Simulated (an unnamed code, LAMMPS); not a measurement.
# Hybrid functionals on glassy 56SiO2-26Al2O3-18BaO (mol %) (114 atoms), part 2 of 3

What does exact exchange change in glassy 56SiO2-26Al2O3-18BaO (mol %) (114 atoms)?

unnamed code; Kohn-Sham DFT, PBE, PAW (set soft_2), plane waves.

The cell: 19 Si, 18 Al, 6 Ba and 71 O. The quench rate of 20 K/ps is many orders above laboratory rates. The network of bonds at the start is that of the classical potential that made the cell. Only the Γ point is sampled, in a cell whose shortest periodic width is 12 Å. Spin–orbit coupling is left out.

So far. Step 3 (Plane-wave single point): The r.m.s. force component of 0.78 eV/Å and the pressure of 7.6 GPa set the scale for the differences below.

**4. Functional HSE06**

HSE06 mixes in a quarter of exact exchange at short range, which counters self-interaction, at a higher cost.

This step: Kohn-Sham DFT, HSE06, PAW (set soft_2), plane waves (unnamed code).

input.yaml

```yaml
crystal:
  lattice:
    - [11.54074, 0.0, 0.0]
    - [0.0, 11.54074, 0.0]
    - [0.0, 0.0, 11.54074]
  atoms:
    [... the 114 atom lines of step 3 ...]
kpoints:
  mp_grid: { grid: [1, 1, 1] }
hamiltonian:
  xc: hse06
scf:
  occupations: { method: fermi_dirac, width: 0.025 }
output:
  forces: true
  stress: true
  populations: true
  dos:
    method: { smearing: { sigma: 0.08 } }
    de: 0.1
    projected: { site_lists: { Al: [Al], Ba: [Ba], O: [O], Si: [Si] } }
  eigenvalues: true
```

On the command line:

```sh
$ dft run input.yaml --threads 4 --pin off --max-ram 8192MiB --backend cpu --events-out ev --progress --plain --runs-dir out
```

Output:

```text
Warning: output.stress: scf.convergence.dr2_threshold = 1e-7 eV (the SCF's general default) is looser than the 1.6e-9 eV advised for a printed stress (1e-10 eV for each atom of the cell: 114, of which 16 are counted). What an SCF threshold leaves in a stress goes as its square root, and in the free energy as the threshold itself, and one threshold admits the most on a small cell: [...]
Warning: output.stress: scf.exx.energy_threshold = 1e-6 eV is looser than the 1.6e-7 eV advised for a stress under a hybrid functional (1e-8 eV for each atom of the cell: 114, of which 16 are counted). Every SCF of the exchange loop can meet its threshold on dr2 while the loop round them stops early: [...]
exact exchange: scf.exx.singularity resolves to wigner_seitz, which cuts the screened interaction at the faces of the exchange supercell's Wigner-Seitz cell, so that each pair interacts once, at the shortest of its separations (the periodic images that this leaves out come, [...]
[...]
Crystal: 114 atoms, lattice volume = 1537.096 Å³
Basis set: ecut = 420 eV, 30047 PW (Γ), exchange–correlation on 160×160×160 points (8 copies of the dense FFT grid, shifted against one another)
Bands: 422, of which v1, the nominal top of the filled ones, is band 308 counted from 1 (307 counted from 0)
Symmetry: 1 space group operations
[...]
k-points: 1
[...]
SCF iter   1: F=—  HF=-97883.361222 eV  |F-HF|=—  |Δ(HF+E_count)|=         —  Δρ=2.15e-3  dr2=9.05e-2  ethr=1.77e-3  ⟨swp⟩=14.0  Hψ=3243  notcnv=0  reapply=1
[...]
SCF iter   4: F=-97883.437904 eV  HF=-97883.437982 eV  |F-HF|=7.81e-5  |Δ(HF+E_count)|=   4.69e-3  Δρ=2.73e-4  dr2=8.15e-4  ethr=4.77e-7  ⟨swp⟩=8.0  Hψ=1048  notcnv=0  defer=8
SCF 1 stopped early in 4 iterations: F = -97883.437904 eV  dr2 = 8.15e-4
[...]
Exchange kernel: α = 0.2500, screened, ω = 0.2079 Å⁻¹, Wigner–Seitz truncation, v(0) = 966.2067 eV·Å³, q-mesh 1×1×1, nearest image of the exchange supercell L = 11.54 Å, pair-density grid 60×60×60, without the augmentation charges, whose exchange is taken in its separable form (sized by the pseudopotential files, [...]
Frozen-core exchange: fock
SCF iter   1: F=—  HF=-97924.565476 eV  |F-HF|=—  |Δ(HF+E_count)|=         —  Δρ=6.52e-3  dr2=6.07e-1  ethr=1.32e-6  ⟨swp⟩=20.0  Hψ=2768  notcnv=15
[...]
SCF iter   6: F=—  HF=-97924.539146 eV  |F-HF|=—  |Δ(HF+E_count)|=   3.16e-4  Δρ=9.81e-5  dr2=1.68e-4  ethr=1.90e-7  ⟨swp⟩=6.0  Hψ=1111  notcnv=0  defer=24
SCF iter   7: F=-97924.539107 eV  HF=-97924.539109 eV  |F-HF|=2.33e-6  |Δ(HF+E_count)|=   3.69e-5  Δρ=2.45e-5  dr2=4.68e-5  ethr=2.06e-8  ⟨swp⟩=8.0  Hψ=1091  notcnv=0  defer=13
SCF 2 stopped early in 7 iterations: F = -97924.539107 eV  dr2 = 4.68e-5
  Residual-converged pass: ⟨swp⟩=4.0  Hψ=1225  notcnv=0  max |occ|·‖R‖ = 5.6e-6 eV (tolerance 6.7e-6 eV)  dr2=4.72e-5  dr2_onsite=5.73e-7  max |Δocc| = 0.0e0
hybrid outer 1: dexx = +2.184e-1 eV, tail = 2.69e-4 eV
[...]
Frozen-core exchange: fock
SCF iter   1: F=—  HF=-97924.535733 eV  |F-HF|=—  |Δ(HF+E_count)|=         —  Δρ=2.73e-5  dr2=6.48e-6  ethr=2.19e-7  ⟨swp⟩=20.0  Hψ=1682  notcnv=15
[...]
SCF iter   5: F=-97924.535737 eV  HF=-97924.535737 eV  |F-HF|=2.76e-10  |Δ(HF+E_count)|=  8.29e-10  Δρ=3.41e-7  dr2=3.15e-9  ethr=2.58e-12 (applied; sched 1.77e-12)  ⟨swp⟩=4.0  Hψ=885  notcnv=0  defer=28
SCF 3 converged in 5 iterations: F = -97924.535737 eV  dr2 = 3.15e-9
[...]
hybrid outer 2: dexx = +2.837e-6 eV, tail = 4.62e-8 eV, Δε = 1.05e-3 eV (about 1.51e-5 eV left of the loop's levels), ΔF = 4.08e-3 eV/Å (tail 2.87e-4)
hybrid SCF converged: 2 outer / 12 inner (+4 warm-up), last move |dexx| = 2.84e-6 eV, tail = 4.62e-8 eV
Stability not checked: this state was not tested for a lower state beside it, because the functional holds exact exchange (a hybrid, or Hartree-Fock), whose exchange loop this test does not read (fock_operator; see scf.lower_state_search)
Free energy (F): -97924.535736 eV
Frozen-core exchange: fock
[...]
Internal energy: -97924.535736 eV  (E = F + TS)
E sigma→0 (E₀):  -97924.535736 eV
Fermi energy:    6.001646 eV
[...]
Σ components = -97924.535736   (vs F -97924.535736, Δ=0.00e0)
--- Forces (eV/Å), atoms counted from 1 ---
  atom   1  Si     0.75062813    -0.61065920    -0.21792678
  atom   2  Si     0.21433926    -0.63867423     0.35820704
  atom   3  Si     0.88739603     0.74096454     0.77530716
  atom   4  Si    -2.54383781    -0.86358468     0.32073576
[...]
atom 114  O      1.14056684     0.16253842     0.76139916
  max |Σ_I F_I| component: 1.37e-4 eV/Å
--- Stress (GPa, compression-positive) ---
        3.468024      -0.596030       1.322559
       -0.596034       1.419015      -0.418871
        1.322562      -0.418874       4.641368
  P = ⅓ Tr σ = 3.1761 GPa (31.761 kbar)
--- Band table (eV) ---
[...]
--- Löwdin populations: 114 sites ---
  site symbol       q [e]
     0     Si      2.1974
     1     Si      2.2079
     2     Si      2.1680
[...]
113      O      6.8113
  spilling = 0.011763 (of n_electrons = 616.000000)
```

Run time: 3.9 min. Hardware: 4 threads of Intel Xeon 6975P-C (Granite Rapids), shared host; peak memory 5.5 GiB.

The program notes that the exchange threshold is loose for the stress and the SCF threshold is loose for the stress.

Forces differ from the reference by 154 meV/Å r.m.s., 20 % of their size; the pressure by -4.4 GPa and the gap by +1.5 eV. It took 3.9 min and 16 cycles; the reference's time can't be set against it, since the two runs asked for unlike analyses.

The run gave:

```yaml
free_energy: -97924.5357 eV
free_energy_per_atom: -858.9872 eV/atom
scf_cycles: 16
pressure: 3.176 GPa
r_m_s_force_component: 0.6862 eV/Å
longest_force: 2.767 eV/Å
fermi_energy: 6.002 eV
spacing_of_highest_filled_and_lowest_empty_level: 4.526 eV
spilling_of_the_projection: 0.01176
```

Length of the force by element and coordination:

```csv
element,coordination,atoms,mean length of the force (eV/Å),spread,least,most
Al,all,18,0.916,0.348,0.423,1.46
Al,4,16,0.915,0.340,0.423,1.46
Al,5,2,0.930,0.408,0.522,1.34
Ba,all,6,0.655,0.0804,0.514,0.755
Ba,6,1,0.634,0,0.634,0.634
Ba,7,1,0.659,0,0.659,0.659
Ba,8,3,0.707,0.0586,0.625,0.755
Ba,10,1,0.514,0,0.514,0.514
O,all,71,1.12,0.472,0.380,2.77
O,2,22,0.859,0.297,0.380,1.47
O,3,43,1.23,0.499,0.504,2.77
O,4,6,1.20,0.427,0.478,1.64
Si,all,19,1.29,0.541,0.620,2.71
```

Löwdin charges by element and coordination (they lack the spilled electrons, 0.064 e an atom on average):

```csv
element,coordination,atoms,mean charge (e),spread,least,most
Al,all,18,1.38,0.0342,1.29,1.42
Al,4,16,1.38,0.0357,1.29,1.42
Al,5,2,1.40,0.0048,1.39,1.40
Ba,all,6,1.93,0.0156,1.91,1.95
Ba,6,1,1.91,0,1.91,1.91
Ba,7,1,1.91,0,1.91,1.91
Ba,8,3,1.94,0.0093,1.93,1.95
Ba,10,1,1.94,0,1.94,1.94
O,all,71,-0.889,0.047,-1.07,-0.811
O,2,22,-0.865,0.0299,-0.932,-0.811
O,3,43,-0.896,0.0468,-1.07,-0.824
O,4,6,-0.936,0.0502,-0.986,-0.840
Si,all,19,1.79,0.026,1.74,1.84
```

States in the cell by windows of 1 eV, zero at the Fermi level; the larger projections on atomic orbitals stand beside the total:

```csv
from (eV),to (eV),total,O p,Ba p
-18,-16,0.0,0.0,0.0
-16,-15,10.4,0.1,10.2
-15,-14,16.0,0.4,15.3
-14,-13,9.5,0.5,8.8
-13,-12,4.2,2.8,0.0
-12,-11,11.0,7.6,0.0
-11,-10,13.3,9.5,0.1
-10,-9,26.7,20.2,0.1
-9,-8,40.3,31.4,0.1
-8,-7,44.5,35.9,0.1
-7,-6,61.0,52.7,0.2
-6,-5,73.7,67.5,0.3
-5,-4,75.8,71.6,0.2
-4,-3,60.2,57.7,0.1
-3,-2,15.3,14.7,0.0
-2,2,0.0,0.0,0.0
2,3,2.6,0.1,0.0
3,4,13.6,0.5,0.0
4,5,24.5,1.0,0.0
```

The curve was stored every 0.100 eV, coarse against its broadening of 0.08 eV, so these counts are rough.

Between -26 and -18 eV lie 142 more states.

The levels nearest the highest filled one (over half full), pooled over k-points and spins:

```csv
level less the highest filled one (eV),occupation
-0.690,2
-0.681,2
-0.671,2
-0.622,2
-0.312,2
0,2
4.53,0
5.26,0
5.32,0
5.38,0
5.83,0
5.91,0
```

**5. Functional r2SCAN (500 eV)**

The meta-GGA r2SCAN uses the kinetic energy density as well as the density and its gradient. Besides, the cutoff goes from 420 to 500 eV.

This step: Kohn-Sham DFT, r2SCAN, PAW (set soft_2), plane waves (unnamed code).

input.yaml: that of step 4 with these lines changed.

```diff
@@ -10,3 +10,3 @@
 hamiltonian:
-  xc: hse06
+  xc: r2scan
 scf:
```

Output:

```text
[...]
Crystal: 114 atoms, lattice volume = 1537.096 Å³
Basis set: ecut = 500 eV, 39007 PW (Γ), exchange–correlation on 360×360×360 points (64 copies of the dense FFT grid, shifted against one another)
Bands: 422, of which v1, the nominal top of the filled ones, is band 308 counted from 1 (307 counted from 0)
Symmetry: 1 space group operations
[...]
k-points: 1
[...]
SCF iter   1: F=—  HF=-98187.421822 eV  |F-HF|=—  |Δ(HF+E_count)|=         —  Δρ=7.39e-3  dr2=9.40e-1  dr2_τ=8.75e0  ethr=1.77e-3  ⟨swp⟩=7.0  Hψ=2180  notcnv=0  defer=77
[...]
SCF iter   8: F=—  HF=-98190.893301 eV  |F-HF|=—  |Δ(HF+E_count)|=   1.07e-6  Δρ=5.34e-6  dr2=5.63e-7  dr2_τ=3.84e-8  ethr=9.09e-10  ⟨swp⟩=2.0  Hψ=620  notcnv=0  defer=110
SCF iter   9: F=-98190.893302 eV  HF=-98190.893302 eV  |F-HF|=1.55e-8  |Δ(HF+E_count)|=   2.43e-7  Δρ=2.23e-6  dr2=7.83e-8  dr2_τ=7.05e-9  ethr=1.62e-11  ⟨swp⟩=20.0  Hψ=3470  notcnv=0
SCF 1 converged in 9 iterations: F = -98190.893302 eV  dr2 = 7.83e-8
[...]
SCF converged after 9 iterations
Free energy (F): -98190.893302 eV
[...]
Internal energy: -98190.893302 eV  (E = F + TS)
E sigma→0 (E₀):  -98190.893302 eV
Fermi energy:    6.319819 eV
[...]
Σ components = -98190.893302   (vs F -98190.893302, Δ=0.00e0)
--- Forces (eV/Å), atoms counted from 1 ---
  atom   1  Si     0.70176561    -0.58627218    -0.22943388
  atom   2  Si     0.25730967    -0.62891161     0.30907895
  atom   3  Si     0.86379202     0.69321451     0.73358533
  atom   4  Si    -2.44626751    -0.84193091     0.31592202
[...]
atom 114  O      1.19052630     0.18623145     0.81475089
  max |Σ_I F_I| component: 1.39e-4 eV/Å
--- Stress (GPa, compression-positive) ---
        3.498877      -0.578019       1.307602
       -0.578024       1.490539      -0.390576
        1.307613      -0.390580       4.617746
  P = ⅓ Tr σ = 3.2024 GPa (32.024 kbar)
--- Band table (eV) ---
[...]
--- Löwdin populations: 114 sites ---
  site symbol       q [e]
     0     Si      2.1903
     1     Si      2.2030
     2     Si      2.1631
[...]
113      O      6.8150
  spilling = 0.011744 (of n_electrons = 616.000000)
```

It took 33 s on 4 threads; peak memory 4.6 GiB.

Forces differ from the reference by 131 meV/Å r.m.s., 17 % of their size; the pressure by -4.4 GPa and the gap by +0.49 eV. It took 33 s and 9 cycles; the reference's time can't be set against it, since the two runs asked for unlike analyses.

**6. Functional LDA**

LDA has no gradient correction and tends to overbind.

This step: Kohn-Sham DFT, LDA, PAW (set soft_2), plane waves (unnamed code).

input.yaml: that of step 5 with these lines changed.

```diff
@@ -10,3 +10,3 @@
 hamiltonian:
-  xc: r2scan
+  xc: lda
 scf:
```

Output:

```text
[...]
Crystal: 114 atoms, lattice volume = 1537.096 Å³
Basis set: ecut = 420 eV, 30047 PW (Γ)
Bands: 422, of which v1, the nominal top of the filled ones, is band 308 counted from 1 (307 counted from 0)
Symmetry: 1 space group operations
[...]
k-points: 1
[...]
SCF iter   1: F=—  HF=-95049.036561 eV  |F-HF|=—  |Δ(HF+E_count)|=         —  Δρ=1.34e-2  dr2=2.58e0  ethr=1.77e-3  ⟨swp⟩=7.0  Hψ=2056  notcnv=0  defer=80
[...]
SCF iter   9: F=—  HF=-95048.281220 eV  |F-HF|=—  |Δ(HF+E_count)|=   3.69e-7  Δρ=4.57e-6  dr2=2.85e-7  ethr=1.43e-10  ⟨swp⟩=2.0  Hψ=613  notcnv=0  defer=110
SCF iter  10: F=-95048.281220 eV  HF=-95048.281220 eV  |F-HF|=2.98e-9  |Δ(HF+E_count)|=   1.62e-8  Δρ=1.26e-6  dr2=3.36e-8  ethr=1.62e-11  ⟨swp⟩=20.0  Hψ=3186  notcnv=0
SCF 1 converged in 10 iterations: F = -95048.281220 eV  dr2 = 3.36e-8
[...]
SCF converged after 10 iterations
Free energy (F): -95048.281220 eV
[...]
Internal energy: -95048.281220 eV  (E = F + TS)
E sigma→0 (E₀):  -95048.281220 eV
Fermi energy:    5.984035 eV
[...]
Σ components = -95048.281220   (vs F -95048.281220, Δ=0.00e0)
--- Forces (eV/Å), atoms counted from 1 ---
  atom   1  Si     0.69511029    -0.51783275    -0.16301756
  atom   2  Si     0.27444667    -0.56910841     0.26788137
  atom   3  Si     0.82886508     0.66538136     0.73808418
  atom   4  Si    -2.34518043    -0.79423361     0.30412820
[...]
atom 114  O      1.08471129     0.18942668     0.69984788
  max |Σ_I F_I| component: 1.80e-4 eV/Å
--- Stress (GPa, compression-positive) ---
        0.522005      -0.546126       1.203785
       -0.546126      -1.469323      -0.387696
        1.203785      -0.387696       1.743947
  P = ⅓ Tr σ = 0.2655 GPa (2.655 kbar)
--- Band table (eV) ---
[...]
--- Löwdin populations: 114 sites ---
  site symbol       q [e]
     0     Si      2.3013
     1     Si      2.3141
     2     Si      2.2732
[...]
113      O      6.7562
  spilling = 0.012128 (of n_electrons = 616.000000)
```

Elapsed: 12 s, on 4 threads; peak memory 2.1 GiB; 46 s of CPU time.

Forces differ from the reference by 151 meV/Å r.m.s., 19 % of their size; the pressure by -7.3 GPa and the gap by -0.15 eV.

**7. Functional PBE0**

PBE0 mixes in a quarter of exact exchange at all ranges.

This step: Kohn-Sham DFT, PBE0, PAW (set soft_2), plane waves (unnamed code).

input.yaml: that of step 6 with these lines changed.

```diff
@@ -10,3 +10,3 @@
 hamiltonian:
-  xc: lda
+  xc: pbe0
 scf:
```

Output:

```text
[...]
Crystal: 114 atoms, lattice volume = 1537.096 Å³
Basis set: ecut = 420 eV, 30047 PW (Γ), exchange–correlation on 160×160×160 points (8 copies of the dense FFT grid, shifted against one another)
Bands: 422, of which v1, the nominal top of the filled ones, is band 308 counted from 1 (307 counted from 0)
Symmetry: 1 space group operations
[...]
k-points: 1
[...]
SCF iter   1: F=—  HF=-97883.418554 eV  |F-HF|=—  |Δ(HF+E_count)|=         —  Δρ=2.14e-3  dr2=9.05e-2  ethr=1.77e-3  ⟨swp⟩=14.0  Hψ=3243  notcnv=0  reapply=1
[...]
SCF iter   4: F=-97883.495218 eV  HF=-97883.495300 eV  |F-HF|=8.18e-5  |Δ(HF+E_count)|=   4.69e-3  Δρ=2.73e-4  dr2=8.19e-4  ethr=4.78e-7  ⟨swp⟩=8.0  Hψ=1047  notcnv=0  defer=7
SCF 1 stopped early in 4 iterations: F = -97883.495218 eV  dr2 = 8.19e-4
[...]
Frozen-core exchange: fock
SCF iter   1: F=—  HF=-97930.961494 eV  |F-HF|=—  |Δ(HF+E_count)|=         —  Δρ=6.20e-3  dr2=5.64e-1  ethr=1.33e-6  ⟨swp⟩=20.0  Hψ=2755  notcnv=13
[...]
SCF iter   6: F=—  HF=-97931.012513 eV  |F-HF|=—  |Δ(HF+E_count)|=   4.02e-4  Δρ=9.33e-5  dr2=1.20e-4  ethr=1.88e-7  ⟨swp⟩=4.0  Hψ=994  notcnv=0
SCF iter   7: F=-97931.012475 eV  HF=-97931.012481 eV  |F-HF|=5.96e-6  |Δ(HF+E_count)|=   3.16e-5  Δρ=2.70e-5  dr2=1.52e-5  ethr=1.82e-8  ⟨swp⟩=5.0  Hψ=947  notcnv=0
SCF 2 stopped early in 7 iterations: F = -97931.012475 eV  dr2 = 1.52e-5
[...]
hybrid outer 1: dexx = +2.849e-1 eV, tail = 3.18e-4 eV
Frozen-core exchange: fock
SCF iter   1: F=—  HF=-97931.009536 eV  |F-HF|=—  |Δ(HF+E_count)|=         —  Δρ=3.32e-5  dr2=1.21e-5  ethr=2.58e-7  ⟨swp⟩=20.0  Hψ=1676  notcnv=12
[...]
SCF iter   5: F=-97931.009540 eV  HF=-97931.009540 eV  |F-HF|=3.35e-10  |Δ(HF+E_count)|=   1.30e-9  Δρ=3.97e-7  dr2=5.49e-9  ethr=2.96e-12  ⟨swp⟩=4.0  Hψ=1037  notcnv=0  defer=28
SCF 3 converged in 5 iterations: F = -97931.009540 eV  dr2 = 5.49e-9
[...]
Free energy (F): -97931.009540 eV
Frozen-core exchange: fock
[...]
Internal energy: -97931.009540 eV  (E = F + TS)
E sigma→0 (E₀):  -97931.009540 eV
Fermi energy:    5.979487 eV
[...]
Σ components = -97931.009540   (vs F -97931.009540, Δ=1.46e-11)
--- Forces (eV/Å), atoms counted from 1 ---
  atom   1  Si     0.74970136    -0.60995408    -0.21828601
  atom   2  Si     0.21064440    -0.63665924     0.36130887
  atom   3  Si     0.88619472     0.74508437     0.77392537
  atom   4  Si    -2.54116847    -0.86041328     0.31984439
[...]
atom 114  O      1.13616756     0.16374512     0.75858436
  max |Σ_I F_I| component: 2.24e-4 eV/Å
--- Stress (GPa, compression-positive) ---
        3.373339      -0.592369       1.323145
       -0.592374       1.314659      -0.417755
        1.323149      -0.417759       4.535468
  P = ⅓ Tr σ = 3.0745 GPa (30.745 kbar)
--- Band table (eV) ---
[...]
--- Löwdin populations: 114 sites ---
  site symbol       q [e]
     0     Si      2.1975
     1     Si      2.2078
     2     Si      2.1680
[...]
113      O      6.8112
  spilling = 0.011748 (of n_electrons = 616.000000)
```

The job ended after 3.7 min (4 threads; peak memory 5.5 GiB).

Forces differ from the reference by 157 meV/Å r.m.s., 20 % of their size; the pressure by -4.5 GPa and the gap by +2.3 eV. It took 3.7 min and 16 cycles; the reference's time can't be set against it, since the two runs asked for unlike analyses.

**8. Functional PBEsol**

PBEsol restores the gradient expansion of exchange for slowly varying densities and usually gives shorter bonds in solids than PBE.

This step: Kohn-Sham DFT, PBEsol, PAW (set soft_2), plane waves (unnamed code).

input.yaml: that of step 7 with these lines changed.

```diff
@@ -10,3 +10,3 @@
 hamiltonian:
-  xc: pbe0
+  xc: pbesol
 scf:
```

Output:

```text
[...]
Crystal: 114 atoms, lattice volume = 1537.096 Å³
Basis set: ecut = 420 eV, 30047 PW (Γ), exchange–correlation on 160×160×160 points (8 copies of the dense FFT grid, shifted against one another)
Bands: 422, of which v1, the nominal top of the filled ones, is band 308 counted from 1 (307 counted from 0)
Symmetry: 1 space group operations
[...]
k-points: 1
[...]
SCF iter   1: F=—  HF=-96390.374038 eV  |F-HF|=—  |Δ(HF+E_count)|=         —  Δρ=1.17e-2  dr2=1.68e0  ethr=1.77e-3  ⟨swp⟩=7.0  Hψ=2057  notcnv=0  defer=79
[...]
SCF iter   9: F=—  HF=-96389.911925 eV  |F-HF|=—  |Δ(HF+E_count)|=   1.76e-6  Δρ=4.90e-6  dr2=3.14e-7  ethr=1.44e-10  ⟨swp⟩=2.0  Hψ=716  notcnv=0  defer=110
SCF iter  10: F=-96389.911926 eV  HF=-96389.911925 eV  |F-HF|=5.23e-8  |Δ(HF+E_count)|=   8.19e-8  Δρ=1.27e-6  dr2=3.42e-8  ethr=1.62e-11  ⟨swp⟩=18.0  Hψ=3154  notcnv=0
SCF 1 converged in 10 iterations: F = -96389.911926 eV  dr2 = 3.42e-8
[...]
SCF converged after 10 iterations
Free energy (F): -96389.911926 eV
[...]
Internal energy: -96389.911926 eV  (E = F + TS)
E sigma→0 (E₀):  -96389.911926 eV
Fermi energy:    6.323143 eV
[...]
Σ components = -96389.911926   (vs F -96389.911926, Δ=0.00e0)
--- Forces (eV/Å), atoms counted from 1 ---
  atom   1  Si     0.70189304    -0.45054774    -0.15288170
  atom   2  Si     0.28554335    -0.56666039     0.24613375
  atom   3  Si     0.79617105     0.64962191     0.75992911
  atom   4  Si    -2.33442000    -0.79402662     0.33300515
[...]
atom 114  O      1.31408269     0.22098626     0.89401891
  max |Σ_I F_I| component: 3.34e-5 eV/Å
--- Stress (GPa, compression-positive) ---
        4.754875      -0.512798       1.164338
       -0.512802       2.832829      -0.351586
        1.164341      -0.351589       6.029433
  P = ⅓ Tr σ = 4.5390 GPa (45.390 kbar)
--- Band table (eV) ---
[...]
--- Löwdin populations: 114 sites ---
  site symbol       q [e]
     0     Si      2.2851
     1     Si      2.2966
     2     Si      2.2551
[...]
113      O      6.7660
  spilling = 0.012054 (of n_electrons = 616.000000)
```

Run time: 14 s. Hardware: 4 threads; peak memory 2.2 GiB; 50 s of CPU time.

Forces differ from the reference by 47 meV/Å r.m.s., 6.1 % of their size; the pressure by -3.1 GPa.

(Part 2 of 3 ends here.)

[Logs are printed without paths, hosts, clocks, repeated set-up lines and the standing remarks that a program may print on its own settings, such as how far it seeks lower states.]

[Hosts, paths, dates, database ids (printed as entryN), source tags and the programs' standing remarks are cut or masked in the printed files.]
